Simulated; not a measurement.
# Au(111) / 5.5 Å vacuum / Ti(0001) under bias, part 2 of 2

Wanted: I(V), the biased transmission and the potential profile of Au(111) / 5.5 Å vacuum / Ti(0001).

unnamed code; plane-wave DFT, PBE, PAW files; density and current solved under bias between two reservoirs (Landauer), atoms on ideal sites; PAW set soft_1 (the session's first sound run).

So far. Step 2 (The bias sweep): The biased cycles converged, and the potential of a lead differs from one period to the next by at most 51 meV, more than the few hundredths of an eV wanted.

## (4) The same junction, with changed settings: kpoints.mp_grid.shift = [0.5, 0.5, 0.0]

The run is repeated with changed settings as a check of sensitivity.

This step: plane-wave DFT, PBE, PAW files; density and current solved under bias between two reservoirs (Landauer), atoms on ideal sites; changed: kpoints.mp_grid.shift = [0.5, 0.5, 0.0]; PAW set soft_1.

input.yaml

```yaml
crystal:
  lattice:
    - [2.8837582304, 0.0, 0.0]
    - [-1.4418791152, 2.4974078859, 0.0]
    - [0.0, 0.0, 65.1126776486]
  atoms:
    - { symbol: Au, position: [0.0, 0.0, 0.1075059459] }
    - { symbol: Au, position: [0.3333333333, 0.6666666667, 0.1436675479] }
    - { symbol: Au, position: [0.6666666667, 0.3333333333, 0.1798291499] }
    - { symbol: Au, position: [0.0, 0.0, 0.2159907519] }
    - { symbol: Au, position: [0.3333333333, 0.6666666667, 0.252152354] }
    - { symbol: Au, position: [0.6666666667, 0.3333333333, 0.288313956] }
    - { symbol: Au, position: [0.0, 0.0, 0.324475558] }
    - { symbol: Au, position: [0.3333333333, 0.6666666667, 0.36063716] }
    - { symbol: Au, position: [0.6666666667, 0.3333333333, 0.396798762] }
    - { symbol: Au, position: [0.0, 0.0, 0.432960364] }
    - { symbol: Au, position: [0.3333333333, 0.6666666667, 0.469121966] }
    - { symbol: Ti, position: [0.3333333333, 0.6666666667, 0.5535909235] }
    - { symbol: Ti, position: [0.6666666667, 0.3333333333, 0.5912468269] }
    - { symbol: Ti, position: [0.3333333333, 0.6666666667, 0.6289027303] }
    - { symbol: Ti, position: [0.6666666667, 0.3333333333, 0.6665586337] }
    - { symbol: Ti, position: [0.3333333333, 0.6666666667, 0.7042145371] }
    - { symbol: Ti, position: [0.6666666667, 0.3333333333, 0.7418704405] }
    - { symbol: Ti, position: [0.3333333333, 0.6666666667, 0.7795263439] }
    - { symbol: Ti, position: [0.6666666667, 0.3333333333, 0.8171822473] }
    - { symbol: Ti, position: [0.3333333333, 0.6666666667, 0.8548381507] }
    - { symbol: Ti, position: [0.6666666667, 0.3333333333, 0.8924940541] }
kpoints:
  mp_grid: { grid: [8, 8, 1], shift: [0.5, 0.5, 0.0] }
hamiltonian:
  xc: pbe
  pseudopotentials: { kind: paw, paw: { folder: soft_1 } }
scf:
  occupations: { method: fermi_dirac, width: 0.1 }
  max_iter: 80
output:
  current_voltage:
    leads: [[4, 5], [15, 17]]
    bias: [0.5, -0.5, 1.0, -1.0]
    kmesh: [18, 18]
    de: 0.036
    electrode_ends: [10, 11]
  write_potential: true
  write_density: true
  volumetric_format: npy
```

On the command line:

```sh
$ dft run input.yaml --threads 4 --pin off --max-ram 15360MiB --backend cpu --events-out ev --progress --plain --runs-dir out
```

Numbers of over 12 decimals in the logs are rounded to 6 here.

Log:

```text
Warning: crystal.symmetry: narrowed to the stabiliser of the k-point mesh — unitary ops 6 → 2; excluded 4 operations that carry a point of the 8×8×1 mesh (shift [0.5, 0.5, 0]) off the mesh (the run samples exactly the mesh kpoints.mp_grid names, as under crystal.symmetry.detect: false, and its converged state has the mesh's symmetry, not the crystal's; ε∞, the Born charges and the force constants of a linear response (`dielectric:` by the response, `phonons.method: dfpt`) are averaged over those of the crystal's operations that the state keeps within a tolerance, where `mesh_tensors`, `unaveraged_element` or `gamma_mean_max_change_ev_ang2` stands beside them; [rest of the remark cut]
[...]
Crystal: 21 atoms, lattice volume = 468.936 Å³
Basis set: ecut = 420 eV, 9157 PW (Γ)
Bands: 198, of which v1, the nominal top of the filled ones, is band 165 counted from 1 (164 counted from 0)
Symmetry: 2 space group operations
k-points: 20 of 64 (time reversal used)
[...]
SCF iter   1: F=—  HF=-169715.700316 eV  |F-HF|=—  |Δ(HF+E_count)|=         —  Δρ=2.63e-1  dr2=8.70e4  ethr=3.10e-3  ⟨swp⟩=5.8  Hψ=13537  notcnv=0  defer=6
[...]
SCF iter  14: F=-169657.338447 eV  HF=-169657.338447 eV  |F-HF|=1.25e-8  |Δ(HF+E_count)|=   1.48e-8  Δρ=2.27e-6  dr2=6.03e-8  ethr=3.04e-11  ⟨swp⟩=9.6  Hψ=12054  notcnv=0
SCF 1 converged in 14 iterations: F = -169657.338447 eV  dr2 = 6.03e-8
[...]
bias +0 V, iteration  1: dr2 3.70e-1 eV, mean Fermi level 12.0821 eV
bias +0 V, iteration  2: dr2 9.66e-3 eV, mean Fermi level 12.0888 eV
bias +0 V, iteration  3: dr2 1.99e-4 eV, mean Fermi level 12.0895 eV
bias +0 V, iteration  4: dr2 4.59e-5 eV, mean Fermi level 12.0898 eV
bias +0 V, iteration  5: dr2 3.33e-6 eV, mean Fermi level 12.0901 eV
bias +0 V, iteration  6: dr2 6.46e-7 eV, mean Fermi level 12.0902 eV
bias +0 V, iteration  7: dr2 2.34e-7 eV, mean Fermi level 12.0903 eV
bias +0 V, iteration  8: dr2 5.33e-8 eV, mean Fermi level 12.0904 eV
bias +0.5 V, iteration  1: dr2 1.09e2 eV, mean Fermi level 12.2601 eV
bias +0.5 V, iteration  2: dr2 2.74e0 eV, mean Fermi level 12.1240 eV
bias +0.5 V, iteration  3: dr2 1.25e-1 eV, mean Fermi level 12.1011 eV
bias +0.5 V, iteration  4: dr2 1.70e-3 eV, mean Fermi level 12.0948 eV
bias +0.5 V, iteration  5: dr2 6.67e-5 eV, mean Fermi level 12.0941 eV
bias +0.5 V, iteration  6: dr2 8.53e-5 eV, mean Fermi level 12.0935 eV
bias +0.5 V, iteration  7: dr2 2.14e-6 eV, mean Fermi level 12.0936 eV
bias +0.5 V, iteration  8: dr2 7.37e-7 eV, mean Fermi level 12.0936 eV
bias +0.5 V, iteration  9: dr2 9.58e-8 eV, mean Fermi level 12.0936 eV
bias -0.5 V, iteration  1: dr2 4.22e-2 eV, mean Fermi level 12.0873 eV
bias -0.5 V, iteration  2: dr2 4.23e-3 eV, mean Fermi level 12.0901 eV
bias -0.5 V, iteration  3: dr2 4.34e-4 eV, mean Fermi level 12.0905 eV
bias -0.5 V, iteration  4: dr2 2.35e-4 eV, mean Fermi level 12.0906 eV
bias -0.5 V, iteration  5: dr2 1.30e-5 eV, mean Fermi level 12.0910 eV
bias -0.5 V, iteration  6: dr2 3.11e-6 eV, mean Fermi level 12.0912 eV
bias -0.5 V, iteration  7: dr2 1.07e-6 eV, mean Fermi level 12.0912 eV
bias -0.5 V, iteration  8: dr2 9.06e-8 eV, mean Fermi level 12.0912 eV
bias +1 V, iteration  1: dr2 1.54e-1 eV, mean Fermi level 12.0923 eV
bias +1 V, iteration  2: dr2 3.45e-2 eV, mean Fermi level 12.0930 eV
bias +1 V, iteration  3: dr2 3.94e-4 eV, mean Fermi level 12.0957 eV
bias +1 V, iteration  4: dr2 4.44e-4 eV, mean Fermi level 12.0944 eV
bias +1 V, iteration  5: dr2 4.14e-5 eV, mean Fermi level 12.0956 eV
bias +1 V, iteration  6: dr2 4.04e-5 eV, mean Fermi level 12.0953 eV
bias +1 V, iteration  7: dr2 3.42e-6 eV, mean Fermi level 12.0956 eV
bias +1 V, iteration  8: dr2 1.03e-6 eV, mean Fermi level 12.0957 eV
bias +1 V, iteration  9: dr2 1.01e-7 eV, mean Fermi level 12.0957 eV
bias +1 V, iteration 10: dr2 2.43e-8 eV, mean Fermi level 12.0957 eV
bias -1 V, iteration  1: dr2 1.37e-1 eV, mean Fermi level 12.0848 eV
bias -1 V, iteration  2: dr2 1.25e-2 eV, mean Fermi level 12.0902 eV
bias -1 V, iteration  3: dr2 1.17e-3 eV, mean Fermi level 12.0912 eV
bias -1 V, iteration  4: dr2 1.20e-3 eV, mean Fermi level 12.0911 eV
bias -1 V, iteration  5: dr2 7.52e-5 eV, mean Fermi level 12.0920 eV
bias -1 V, iteration  6: dr2 1.88e-5 eV, mean Fermi level 12.0923 eV
bias -1 V, iteration  7: dr2 2.71e-6 eV, mean Fermi level 12.0923 eV
bias -1 V, iteration  8: dr2 2.23e-7 eV, mean Fermi level 12.0923 eV
bias -1 V, iteration  9: dr2 5.48e-8 eV, mean Fermi level 12.0923 eV
transmission: 298 of 2912 steps passed
transmission: 586 of 2912 steps passed
[...]
transmission: 3094 of 3094 steps passed
[...]
SCF converged after 14 iterations
Free energy (F): -169657.338447 eV
[...]
Internal energy: -169656.708076 eV  (E = F + TS)
E sigma→0 (E₀):  -169657.023261 eV
Entropy (-TS):   -0.630371 eV (-30.018 meV/atom)
Fermi energy:    12.081362 eV
[...]
--- Band table (eV; the first three rows and the last of 20) ---
  k-point 0: bands = [... 161 lower, 11.7704, 11.7845, 11.9388, 12.0308, 12.0879, 12.2047, 12.3561, 12.4172, ... 29 higher]
  k-point 1: bands = [... 161 lower, 11.5999, 11.7661, 11.8898, 11.9512, 11.9527, 12.0317, 12.0615, 12.1283, ... 29 higher]
  k-point 2: bands = [... 161 lower, 11.5619, 11.6298, 11.6420, 11.6523, 12.1164, 12.1195, 12.4825, 12.4957, ... 29 higher]
  k-point 19: bands = [... 161 lower, 11.5418, 11.6116, 11.9701, 12.2103, 12.2842, 12.6686, 12.8424, 12.9303, ... 29 higher]
--- Current–voltage curve ---
[...]
electrodes : end at 30.55 and 36.05 Å
  density    : 239 bands, filled at a thermal energy of 1.000e-1 eV; current at 300 K
[...]
-0.5    -2.4407e-6          -2.5796e-6           -2.4449e-6       9.6521e-9     -0.469          -5.17e-3           57.1   8
[...]
-1    -3.6252e-6          -3.0308e-6           -3.6259e-6       1.9929e-9     -0.954          -1.32e-2           57.9   9
  At 0 V the conductance is 5.8471e-6 S, 8.1188e13 S/m².
```

Elapsed: 32 min, on 4 threads of Arm Neoverse V1, shared host; peak memory 3.5 GiB.

This step gave:

```yaml
free_energy: -169657.3384 eV
energy_at_zero_smearing: -169657.0233 eV
fermi_energy: 12.08 eV
conductance_at_0_v: 8.12e13 S/m²
conductance_at_0_v_per_cell: 0.07546 G₀
current_at_0p5_v: 2.06e-6 A
voltage_drop_at_0p5_v: 0.4702 V
current_at_minus_0p5_v: -2.44e-6 A
voltage_drop_at_minus_0p5_v: -0.4686 V
current_at_1_v: 3.34e-6 A
voltage_drop_at_1_v: 0.9519 V
current_at_minus_1_v: -3.63e-6 A
voltage_drop_at_minus_1_v: -0.9541 V
i_v_at_the_lowest_positive_bias_per_cell: 0.05322 G₀
```

Cell area 7.202 Å². The current through one cell, I by bias:

| bias (V) | current through one cell, I (μA) |
| --- | --- |
| -1.000 | -3.63 |
| -0.500 | -2.44 |
| 0.000 | 0 |
| 0.500 | 2.06 |
| 1.000 | 3.34 |

Curves for up to five of the biases; the window between the two Fermi levels is ±V/2. Transmission per spin, zone mean against energy, zero at the mean Fermi level; read off at these points:

| energy (eV) | 0 V | 0.5 V | -0.5 V | 1 V | -1 V |
| --- | --- | --- | --- | --- | --- |
| -0.792 | - | - | - | 0.0327 | 0.00170 |
| -0.720 | - | - | - | 0.0420 | 0.00267 |
| -0.648 | - | - | - | 0.0467 | 0.00391 |
| -0.612 | - | - | - | 0.0476 | 0.00499 |
| -0.540 | - | 0.0388 | 0.0254 | 0.0538 | 0.00786 |
| -0.468 | - | 0.0516 | 0.0272 | 0.0635 | 0.0128 |
| -0.396 | - | 0.0553 | 0.0319 | 0.0692 | 0.0199 |
| -0.360 | - | 0.0582 | 0.0367 | 0.0682 | 0.0248 |
| -0.288 | 0.0486 | 0.0689 | 0.0420 | 0.0839 | 0.0301 |
| -0.216 | 0.0559 | 0.0734 | 0.0418 | 0.0753 | 0.0330 |
| -0.144 | 0.0606 | 0.0719 | 0.0578 | 0.0349 | 0.0393 |
| -0.108 | 0.0638 | 0.0637 | 0.0601 | 0.0273 | 0.0425 |
| -0.036 | 0.0804 | 0.0728 | 0.0704 | 0.0325 | 0.0524 |
| 0.000 | 0.0808 | 0.0766 | 0.0709 | 0.0317 | 0.0502 |
| 0.036 | 0.0718 | 0.0365 | 0.0710 | 0.0326 | 0.0539 |
| 0.108 | 0.0548 | 0.0294 | 0.0799 | 0.0328 | 0.0610 |
| 0.144 | 0.0483 | 0.0273 | 0.0753 | 0.0310 | 0.0663 |
| 0.216 | 0.0644 | 0.0348 | 0.0602 | 0.0335 | 0.0474 |
| 0.288 | 0.0330 | 0.0374 | 0.0425 | 0.0303 | 0.0788 |
| 0.360 | - | 0.0405 | 0.0316 | 0.0295 | 0.0659 |
| 0.396 | - | 0.0477 | 0.0347 | 0.0290 | 0.0588 |
| 0.468 | - | 0.0479 | 0.0584 | 0.0248 | 0.0490 |
| 0.540 | - | 0.0307 | 0.0327 | 0.0250 | 0.0390 |
| 0.612 | - | - | - | 0.0205 | 0.0358 |
| 0.648 | - | - | - | 0.0161 | 0.0388 |
| 0.720 | - | - | - | 0.00876 | 0.0539 |
| 0.792 | - | - | - | 0.00424 | 0.0387 |

The open channels of the leads at 0 V, zone mean by energy, zero at the Fermi level:

| energy (eV) | channels left | channels right |
| --- | --- | --- |
| -0.288 | 0.806 | 0.5 |
| -0.252 | 0.806 | 0.506 |
| -0.216 | 0.806 | 0.543 |
| -0.180 | 0.806 | 0.599 |
| -0.144 | 0.806 | 0.611 |
| -0.108 | 0.806 | 0.463 |
| -0.072 | 0.806 | 0.519 |
| -0.036 | 0.806 | 0.593 |
| 0.000 | 0.806 | 0.593 |
| 0.036 | 0.806 | 0.556 |
| 0.072 | 0.806 | 0.648 |
| 0.108 | 0.806 | 0.778 |
| 0.144 | 0.806 | 0.944 |
| 0.180 | 0.806 | 1.07 |
| 0.216 | 0.806 | 1.24 |
| 0.252 | 0.787 | 1.30 |
| 0.288 | 0.806 | 1.15 |

Hartree potential energy less that at 0 V, planar mean against z:

| z (Å) | 0.5 V (eV) | -0.5 V (eV) | 1 V (eV) | -1 V (eV) |
| --- | --- | --- | --- | --- |
| 0.0 | -0.0173 | 0.0164 | -0.0353 | 0.0376 |
| 2.5 | 0.106 | -0.108 | 0.211 | -0.210 |
| 5.0 | 0.224 | -0.224 | 0.447 | -0.445 |
| 7.5 | 0.250 | -0.245 | 0.499 | -0.491 |
| 10.0 | 0.249 | -0.244 | 0.499 | -0.491 |
| 12.5 | 0.246 | -0.243 | 0.493 | -0.489 |
| 15.0 | 0.241 | -0.238 | 0.485 | -0.482 |
| 17.5 | 0.237 | -0.232 | 0.479 | -0.475 |
| 20.0 | 0.234 | -0.228 | 0.475 | -0.470 |
| 22.5 | 0.233 | -0.227 | 0.473 | -0.468 |
| 25.0 | 0.233 | -0.230 | 0.473 | -0.471 |
| 27.5 | 0.227 | -0.227 | 0.465 | -0.468 |
| 30.0 | 0.217 | -0.220 | 0.451 | -0.458 |
| 32.5 | 0.0766 | -0.131 | 0.169 | -0.275 |
| 35.0 | -0.221 | 0.215 | -0.473 | 0.476 |
| 37.5 | -0.227 | 0.221 | -0.471 | 0.463 |
| 40.0 | -0.239 | 0.241 | -0.485 | 0.486 |
| 42.5 | -0.235 | 0.238 | -0.477 | 0.483 |
| 45.0 | -0.236 | 0.239 | -0.478 | 0.485 |
| 47.5 | -0.240 | 0.244 | -0.485 | 0.491 |
| 50.0 | -0.244 | 0.248 | -0.490 | 0.497 |
| 52.5 | -0.246 | 0.250 | -0.493 | 0.501 |
| 55.0 | -0.246 | 0.251 | -0.494 | 0.501 |
| 57.5 | -0.247 | 0.251 | -0.496 | 0.503 |
| 60.0 | -0.250 | 0.252 | -0.500 | 0.505 |
| 62.5 | -0.146 | 0.147 | -0.292 | 0.297 |

With the changed settings the conductance at 0 V moves by -1.4 % from the earlier run's 8.2e13 S/m².

## (5) Summary of results

```yaml
conductance_at_0_v: 8.2e13 S/m²
current_density_at_minus_1_v: -5.35e13 A/m²
current_density_at_minus_0p5_v: -3.60e13 A/m²
current_density_at_0p5_v: 3.01e13 A/m²
current_density_at_1_v: 4.80e13 A/m²
voltage_drop_at_1_v: 0.964 V
```

The junction passes 4.8e13 A/m² at 1 V and has a conductance of 8.2e13 S/m² at 0 V. With 0.077 G0 per surface cell the junction lies between tunnelling and contact. 96.4 % of the bias falls between the cuts in the two leads at 1 V, the rest at the reservoirs. From 0.5 to 1 V in size, I/V changes by a factor of 0.80 on the positive branch (sublinear) and 0.74 on the negative one (sublinear). The conductance at 0 V is 1.4 times I/V at 0.5 V: the 0 V transmission averaged over ±0.25 eV is 0.066; the step from there to 0.056 is the change of the transmission under bias. At ±1 V the two directions differ by 12 % (9.3 % on the half mesh), too little to show a rectification. The leads' potential fails to repeat by up to 51 meV, more than the few hundredths of an eV wanted. On every other k-point the current differs by up to 14 % (at -1 V), so the mesh isn't converged. Spin-orbit coupling is left out, which matters for Au. Ti(0001) is compressed by 2.2 % in plane to fit Au(111), at its own atomic volume.

[Logs are printed without paths, hosts, clocks, repeated set-up lines and the standing remarks that a program may print on its own settings, such as how far it seeks lower states.]

[Hosts, paths, dates, database ids (printed as entryN), source tags and the programs' standing remarks are cut or masked in the printed files.]
